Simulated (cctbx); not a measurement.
**Sc2Pt21C6 with cctbx, script by script**

Library: cctbx 2025.11. The data are simulated by the first script.

## 1. Simulate the data

run.py:

```python
from cctbx import adptbx, crystal, miller, sgtbx, xray
from cctbx.array_family import flex
from iotbx.shelx import hklf
from scitbx import matrix
import scitbx.random

cs = crystal.symmetry(unit_cell=(11.982, 11.982, 11.982, 90, 90, 90), space_group_symbol='Hall: -F 4 2 3')  # Fm-3m
atoms = [  # label, site, U (iso, or U11 U22 U33 U12 U13 U23 in A^2), occupancy
    ("Pt1", (0.327, 0.673, 0), (0.0070, 0.0070, 0.0054, 0.0006, 0.0000, 0.0000), 1),
    ("Pt2", (0.8878, 0.8878, 0.6122), (0.0090, 0.0090, 0.0090, -0.0009, 0.0009, 0.0009), 1),
    ("Pt3", (0, 0, 0), (0.0078, 0.0078, 0.0078, 0.0000, 0.0000, 0.0000), 1),
    ("Sc1", (0.25, 0.25, 0.75), (0.0140, 0.0140, 0.0140, -0.0000, 0.0000, -0.0000), 1),
    ("C1", (0, 0, 0.7253), (0.0231, 0.0231, 0.0185, 0.0000, 0.0000, 0.0000), 1),
]
xs = xray.structure(crystal_symmetry=cs)
for label, site, u, occ in atoms:
    u = adptbx.u_cif_as_u_star(cs.unit_cell(), u) if isinstance(u, tuple) else u
    xs.add_scatterer(xray.scatterer(label, site=site, u=u, occupancy=occ))
xs.set_inelastic_form_factors(0.71073, "sasaki")
xs.show_summary()
p1 = xs.expand_to_p1()
ms = miller.build_set(p1, anomalous_flag=True, d_min=0.6)
flex.set_random_seed(15689)
scitbx.random.set_random_seed(15689)
ms = ms.select(flex.random_double(ms.size()) < 0.7)
i = ms.structure_factors_from_scatterers(p1, algorithm="direct").f_calc().as_intensity_array().data()
i = i / flex.sqrt(1 + 0.1 * i / flex.max(i))  # extinction
i = i * 40000 / flex.max(i)
sig = flex.sqrt(i + flex.pow2(0.06 * i) + 2 ** 2)
noise = scitbx.random.variate(scitbx.random.normal_distribution())(i.size())
data = ms.array(data=i + sig * noise, sigmas=sig).set_observation_type_xray_intensity()
with open("data.hkl", "w") as f:
    data.export_as_shelx_hklf(f)
print("reflections written:", data.size(), " <I/sigma> = %.1f" % flex.mean(data.data() / data.sigmas()))
for h, a, b in list(data.sort("data"))[:12]:
    print("%4d%4d%4d %9.1f %7.1f" % (h + (a, b)))
```

```console
$ python run.py
```

```text
Number of scatterers: 5
At special positions: 5
Unit cell: (11.982, 11.982, 11.982, 90, 90, 90)
Space group: F m -3 m (No. 225)
reflections written: 23163  <I/sigma> = 2.8
  -3   3   3   45540.0  2408.3
  -3   3  -3   43478.5  2408.3
  -3  -3   3   42942.5  2408.3
   3  -3  -3   42939.4  2408.3
   3   3   3   42175.6  2408.3
  -3  -3  -3   41013.0  2408.3
   3   3  -3   38717.2  2408.3
   6   6   0   30861.9  1718.4
   0   6  -6   30360.5  1718.4
  -6   0  -6   29449.9  1718.4
  -6   0   6   29374.0  1718.4
   0  -6  -6   29221.9  1718.4
```

Run time: 0.45 s on 1 thread of AMD EPYC 7B13 (Zen 3), on a shared host, peak memory 0.08 GiB.

## 2. Refinement (right model, isotropic)

run.py:

```python
import math
from cctbx import adptbx, crystal, maptbx, sgtbx, xray
from cctbx.array_family import flex
from cctbx.xray import observations
from iotbx.shelx import hklf
from scitbx.lstbx import normal_eqns_solving
from smtbx import absolute_structure, utils
from smtbx.refinement import constraints, least_squares

cs = crystal.symmetry(unit_cell=(11.982, 11.982, 11.982, 90, 90, 90), space_group_symbol='Hall: -F 4 2 3')  # Fm-3m
atoms = [  # label, site, U (iso, or U11 U22 U33 U12 U13 U23 in A^2), occupancy
    ("Pt1", (0.3278, 0.6722, 0), 0.0200, 1),
    ("Pt2", (0.8876, 0.8876, 0.6124), 0.0200, 1),
    ("Pt3", (0, 0, 0), 0.0200, 1),
    ("Sc1", (0.25, 0.25, 0.75), 0.0200, 1),
    ("C1", (0, 0, 0.731), 0.0200, 1),
]
xs = xray.structure(crystal_symmetry=cs)
for label, site, u, occ in atoms:
    u = adptbx.u_cif_as_u_star(cs.unit_cell(), u) if isinstance(u, tuple) else u
    xs.add_scatterer(xray.scatterer(label, site=site, u=u, occupancy=occ))
xs.set_inelastic_form_factors(0.71073, "sasaki")
raw = hklf.reader(file_name="data.hkl").as_miller_arrays(crystal_symmetry=cs, anomalous=True)[0]
merged = raw.eliminate_sys_absent().merge_equivalents()
fo2 = merged.array().set_observation_type_xray_intensity()
print("Rint %.3f, %d unique reflections to %.2f A" % (merged.r_int(), fo2.size(), fo2.d_min()))
for sc in xs.scatterers():
    sc.flags.set_grad_site(True)
    sc.flags.set_grad_u_aniso(sc.flags.use_u_aniso())
    sc.flags.set_grad_u_iso(sc.flags.use_u_iso())
obs = fo2.as_xray_observations()
extra = {}
rep = constraints.reparametrisation(xs, [], utils.connectivity_table(xs), **extra)
ls = least_squares.crystallographic_ls(obs, rep, weighting_scheme=least_squares.mainstream_shelx_weighting(a=0, b=0))
print("cycle     R1     wR2    GooF  max shift (A)")
for cycle in range(8):
    ls.build_up()
    r1, wr2, goof = ls.r1_factor(cutoff_factor=2)[0], ls.wR2(), ls.goof()
    old = xs.sites_cart()
    normal_eqns_solving.levenberg_marquardt_iterations(ls, n_max_iterations=3, tau=1e-06, step_threshold=1e-7)
    big = flex.max((xs.sites_cart() - old).norms())
    print("%4d %7.4f %7.4f %7.3f %9.5f" % (cycle + 1, r1, wr2, goof, big))
    ls.build_up(objective_only=True)
    if abs(ls.wR2() - wr2) < 5e-5 and big < 5e-4:
        break
ls.build_up()
print("final R1 %.4f wR2 %.4f GooF %.3f  parameters %d  data/parameter %.1f" % (ls.r1_factor(cutoff_factor=2)[0], ls.wR2(), ls.goof(), ls.n_parameters, fo2.size() / ls.n_parameters))
cov = ls.covariance_matrix_and_annotations()
su = dict(zip(cov.annotations, (math.sqrt(max(v, 0)) for v in cov.matrix.matrix_packed_u_diagonal())))
a2 = cs.unit_cell().reciprocal_parameters()[0] ** -2
print("atom        x        y        z      Ueq    occ   su(xyz)  su(Uiso or U11)")
for sc in xs.scatterers():
    s = max(su.get(sc.label + k, 0) for k in (".x", ".y", ".z"))
    npd = "" if sc.is_positive_definite_u(cs.unit_cell()) else "  NPD"
    print("%-5s %8.5f %8.5f %8.5f %8.4f %6.3f %8.5f %7.4f%s" % ((sc.label,) + sc.site + (sc.u_iso_or_equiv(cs.unit_cell()), sc.occupancy, s, su.get(sc.label + ".uiso", su.get(sc.label + ".u11", 0) * a2), npd)))
fo = fo2.f_sq_as_f()
fc = fo.structure_factors_from_scatterers(xs, algorithm="direct").f_calc()
diff = fo.f_obs_minus_f_calc(1 / math.sqrt(ls.scale_factor()), fc).average_bijvoet_mates()
m = diff.fft_map(symmetry_flags=maptbx.use_space_group_symmetry, resolution_factor=0.25).apply_volume_scaling()
print("difference map: max %.2f min %.2f rms %.2f" % (m.statistics().max(), m.statistics().min(), m.statistics().sigma()))
peaks = m.peak_search(parameters=maptbx.peak_search_parameters(min_distance_sym_equiv=0.6, max_clusters=6)).all()
near = xs.closest_distances(peaks.sites(), distance_cutoff=4)
sps = cs.special_position_settings(min_distance_sym_equiv=0.5)
for k, (x, h) in enumerate(zip(peaks.sites(), peaks.heights())):
    ss = sps.site_symmetry(x)
    print("Q%-3d %7.4f %7.4f %7.4f %4d %7.2f  %.2f A from %s" % ((k + 1,) + tuple(t % 1 for t in ss.exact_site()) + (ss.multiplicity(), h, near.smallest_distances[k], xs.scatterers()[near.i_seqs[k]].label)))
```

```console
$ python run.py
```

```text
Rint 0.049, 258 unique reflections to 0.60 A
cycle     R1     wR2    GooF  max shift (A)
   1  0.1731  0.3845  21.738   0.08111
   2  0.0200  0.0766   4.332   0.00031
final R1 0.0200 wR2 0.0766 GooF 4.332  parameters 8  data/parameter 32.2
atom        x        y        z      Ueq    occ   su(xyz)  su(Uiso or U11)
Pt1    0.32697  0.67303  0.00000   0.0065  1.000  0.00003  0.0002
Pt2    0.88779  0.88779  0.61221   0.0090  1.000  0.00003  0.0002
Pt3    0.00000  0.00000  0.00000   0.0079  1.000  0.00000  0.0003
Sc1    0.25000  0.25000  0.75000   0.0145  1.000  0.00000  0.0010
C1     0.00000  0.00000  0.72426   0.0177  1.000  0.00181  0.0034
difference map: max 5.25 min -7.53 rms 0.68
Q1    0.0000  0.1488  0.1951   96    5.42  0.39 A from Pt1
Q2    0.0854  0.1243  0.3757   96    3.84  0.38 A from Pt2
Q3    0.2500  0.2500  0.2500    8    2.63  0.00 A from Sc1
Q4    0.0685  0.1564  0.1564   96    1.62  0.87 A from Pt1
Q5    0.0000  0.0000  0.4587   24    1.49  2.08 A from Pt2
Q6    0.1315  0.1315  0.3216   96    1.48  0.86 A from Pt2
```

Time: 0.45 s.

Figures of merit this high mean that the model is still wrong or incomplete.

## 3. Refinement (right model, anisotropic)

run.py, as its changes from the last script of this kind:

```diff
@@ -12,5 +12,5 @@
-    ("Pt1", (0.3278, 0.6722, 0), 0.0200, 1),
-    ("Pt2", (0.8876, 0.8876, 0.6124), 0.0200, 1),
-    ("Pt3", (0, 0, 0), 0.0200, 1),
-    ("Sc1", (0.25, 0.25, 0.75), 0.0200, 1),
-    ("C1", (0, 0, 0.731), 0.0200, 1),
+    ("Pt1", (0.32697, 0.67303, 0), 0.0065, 1),
+    ("Pt2", (0.88779, 0.88779, 0.61221), 0.0090, 1),
+    ("Pt3", (0, 0, 0), 0.0079, 1),
+    ("Sc1", (0.25, 0.25, 0.75), 0.0145, 1),
+    ("C1", (0, 0, 0.72426), 0.0177, 1),
@@ -22,0 +23 @@
+xs.convert_to_anisotropic()
```

```console
$ python run.py
```

```text
Rint 0.049, 258 unique reflections to 0.60 A
cycle     R1     wR2    GooF  max shift (A)
   1  0.0200  0.0767   4.372   0.00185
   2  0.0087  0.0180   1.027   0.00086
   3  0.0087  0.0180   1.027   0.00038
final R1 0.0087 wR2 0.0180 GooF 1.027  parameters 12  data/parameter 21.5
atom        x        y        z      Ueq    occ   su(xyz)  su(Uiso or U11)
Pt1    0.32699  0.67301  0.00000   0.0064  1.000  0.00001  0.0000
Pt2    0.88780  0.88780  0.61220   0.0089  1.000  0.00001  0.0000
Pt3    0.00000  0.00000  0.00000   0.0078  1.000  0.00000  0.0001
Sc1    0.25000  0.25000  0.75000   0.0136  1.000  0.00000  0.0002
C1     0.00000  0.00000  0.72400   0.0223  1.000  0.00048  0.0015
difference map: max 1.40 min -1.91 rms 0.32
Q1    0.0000  0.0000  0.5000    4    1.40  2.33 A from Pt2
Q2    0.0578  0.2170  0.2830   96    0.96  1.58 A from Pt1
Q3    0.0611  0.0611  0.1377   96    0.87  1.59 A from Pt1
Q4    0.0000  0.1243  0.2622   96    0.81  1.22 A from Pt1
Q5    0.2096  0.2096  0.2096   32    0.80  0.84 A from Sc1
Q6    0.0000  0.0390  0.3711   96    0.78  1.23 A from C1
```

Time: 0.49 s.

## 4. Refinement

run.py, as its changes from the last script of this kind:

```diff
@@ -12,5 +12,5 @@
-    ("Pt1", (0.32697, 0.67303, 0), 0.0065, 1),
-    ("Pt2", (0.88779, 0.88779, 0.61221), 0.0090, 1),
-    ("Pt3", (0, 0, 0), 0.0079, 1),
-    ("Sc1", (0.25, 0.25, 0.75), 0.0145, 1),
-    ("C1", (0, 0, 0.72426), 0.0177, 1),
+    ("Pt1", (0.3344, 0.6656, 0), 0.0200, 1),
+    ("Pt2", (0.8801, 0.8801, 0.6199), 0.0200, 1),
+    ("Pt3", (0, 0, 0), 0.0200, 1),
+    ("Sc1", (0.25, 0.25, 0.75), 0.0200, 1),
+    ("C1", (0, 0, 0.7343), 0.0200, 1),
@@ -23 +22,0 @@
-xs.convert_to_anisotropic()
@@ -37 +36 @@
-for cycle in range(8):
+for cycle in range(10):
@@ -41 +40 @@
-    normal_eqns_solving.levenberg_marquardt_iterations(ls, n_max_iterations=3, tau=1e-06, step_threshold=1e-7)
+    normal_eqns_solving.levenberg_marquardt_iterations(ls, n_max_iterations=3, tau=0.0001, step_threshold=1e-7)
```

```console
$ python run.py
```

```text
Rint 0.049, 258 unique reflections to 0.60 A
cycle     R1     wR2    GooF  max shift (A)
   1  0.7130  0.9355  52.896   0.42626
   2  0.0235  0.0894   5.052   0.34806
   3  0.0207  0.0814   4.604   0.03774
   4  0.0200  0.0770   4.353   0.00408
   5  0.0200  0.0766   4.332   0.00029
final R1 0.0200 wR2 0.0766 GooF 4.332  parameters 8  data/parameter 32.2
atom        x        y        z      Ueq    occ   su(xyz)  su(Uiso or U11)
Pt1    0.32697  0.67303  0.00000   0.0065  1.000  0.00003  0.0002
Pt2    0.88779  0.88779  0.61221   0.0090  1.000  0.00003  0.0002
Pt3    0.00000  0.00000  0.00000   0.0079  1.000  0.00000  0.0003
Sc1    0.25000  0.25000  0.75000   0.0145  1.000  0.00000  0.0010
C1     0.00000  0.00000  0.72426   0.0177  1.000  0.00181  0.0034
difference map: max 5.25 min -7.53 rms 0.68
Q1    0.0000  0.1488  0.1951   96    5.42  0.39 A from Pt1
Q2    0.0854  0.1243  0.3757   96    3.84  0.38 A from Pt2
Q3    0.2500  0.2500  0.2500    8    2.63  0.00 A from Sc1
Q4    0.0685  0.1564  0.1564   96    1.62  0.87 A from Pt1
Q5    0.0000  0.0000  0.4587   24    1.49  2.08 A from Pt2
Q6    0.1315  0.1315  0.3216   96    1.48  0.86 A from Pt2
```

Time: 0.52 s.

This run holds a fault made on purpose: start far from the minimum.

## 5. Refinement

run.py, as its changes from the last script of this kind:

```diff
@@ -12,5 +12,5 @@
-    ("Pt1", (0.3344, 0.6656, 0), 0.0200, 1),
-    ("Pt2", (0.8801, 0.8801, 0.6199), 0.0200, 1),
-    ("Pt3", (0, 0, 0), 0.0200, 1),
-    ("Sc1", (0.25, 0.25, 0.75), 0.0200, 1),
-    ("C1", (0, 0, 0.7343), 0.0200, 1),
+    ("Pt1", (0.32697, 0.67303, 0), 0.0065, 1),
+    ("Pt2", (0.88779, 0.88779, 0.61221), 0.0090, 1),
+    ("Pt3", (0, 0, 0), 0.0079, 1),
+    ("Sc1", (0.25, 0.25, 0.75), 0.0145, 1),
+    ("C1", (0, 0, 0.72426), 0.0177, 1),
@@ -22 +22,2 @@
-xs.set_inelastic_form_factors(0.71073, "sasaki")
+# no anomalous dispersion
+xs.convert_to_anisotropic()
@@ -36 +37 @@
-for cycle in range(10):
+for cycle in range(12):
@@ -40 +41 @@
-    normal_eqns_solving.levenberg_marquardt_iterations(ls, n_max_iterations=3, tau=0.0001, step_threshold=1e-7)
+    normal_eqns_solving.levenberg_marquardt_iterations(ls, n_max_iterations=3, tau=1e-06, step_threshold=1e-7)
```

```console
$ python run.py
```

```text
Rint 0.049, 258 unique reflections to 0.60 A
cycle     R1     wR2    GooF  max shift (A)
   1  0.0201  0.0775   4.416   0.00381
   2  0.0088  0.0182   1.039   0.00182
   3  0.0088  0.0182   1.039   0.00083
   4  0.0088  0.0182   1.039   0.00038
final R1 0.0088 wR2 0.0182 GooF 1.039  parameters 12  data/parameter 21.5
atom        x        y        z      Ueq    occ   su(xyz)  su(Uiso or U11)
Pt1    0.32699  0.67301  0.00000   0.0066  1.000  0.00001  0.0000
Pt2    0.88780  0.88780  0.61220   0.0091  1.000  0.00001  0.0000
Pt3    0.00000  0.00000  0.00000   0.0080  1.000  0.00000  0.0001
Sc1    0.25000  0.25000  0.75000   0.0122  1.000  0.00000  0.0002
C1     0.00000  0.00000  0.72369   0.0222  1.000  0.00049  0.0015
difference map: max 1.49 min -2.21 rms 0.33
Q1    0.0000  0.0000  0.5000    4    1.49  2.33 A from Pt2
Q2    0.0550  0.2178  0.2822   96    0.92  1.56 A from Pt1
Q3    0.0000  0.0412  0.0412   48    0.85  0.70 A from Pt3
Q4    0.0000  0.1232  0.2614   96    0.84  1.22 A from Pt1
Q5    0.0000  0.0490  0.2872   96    0.84  0.60 A from C1
Q6    0.0000  0.0571  0.4429   48    0.84  1.64 A from Pt2
```

Time: 0.5 s.

This run holds a fault made on purpose: anomalous dispersion left out.

## 6. Refinement

run.py, as its changes from the last script of this kind:

```diff
@@ -16 +15,0 @@
-    ("C1", (0, 0, 0.72426), 0.0177, 1),
@@ -22 +21 @@
-# no anomalous dispersion
+xs.set_inelastic_form_factors(0.71073, "sasaki")
```

```console
$ python run.py
```

```text
Rint 0.049, 258 unique reflections to 0.60 A
cycle     R1     wR2    GooF  max shift (A)
   1  0.0268  0.0925   5.239   0.00012
   2  0.0183  0.0520   2.949   0.00000
final R1 0.0183 wR2 0.0520 GooF 2.949  parameters 9  data/parameter 28.7
atom        x        y        z      Ueq    occ   su(xyz)  su(Uiso or U11)
Pt1    0.32698  0.67302  0.00000   0.0064  1.000  0.00002  0.0001
Pt2    0.88779  0.88779  0.61221   0.0089  1.000  0.00002  0.0001
Pt3    0.00000  0.00000  0.00000   0.0077  1.000  0.00000  0.0002
Sc1    0.25000  0.25000  0.75000   0.0137  1.000  0.00000  0.0007
difference map: max 16.01 min -1.49 rms 0.63
Q1    0.0000  0.0000  0.2752   24   16.01  2.33 A from Pt2
Q2    0.0000  0.0000  0.5000    4    1.39  2.33 A from Pt2
Q3    0.0000  0.0000  0.1941   24    1.04  2.09 A from Pt1
Q4    0.0000  0.1209  0.2702   96    0.99  1.32 A from Pt1
Q5    0.0629  0.0629  0.1358   96    0.88  1.58 A from Pt1
Q6    0.0000  0.0517  0.2240   96    0.88  1.58 A from Pt1
```

Run time: 0.44 s on 1 thread of AMD EPYC 7B13 (Zen 3), with other jobs on the host, peak memory 0.1 GiB.

This run holds a fault made on purpose: atom left out: C1.

[Logs are printed without paths, hosts, clocks, repeated set-up lines and the standing remarks that a program may print on its own settings, such as how far it seeks lower states.]
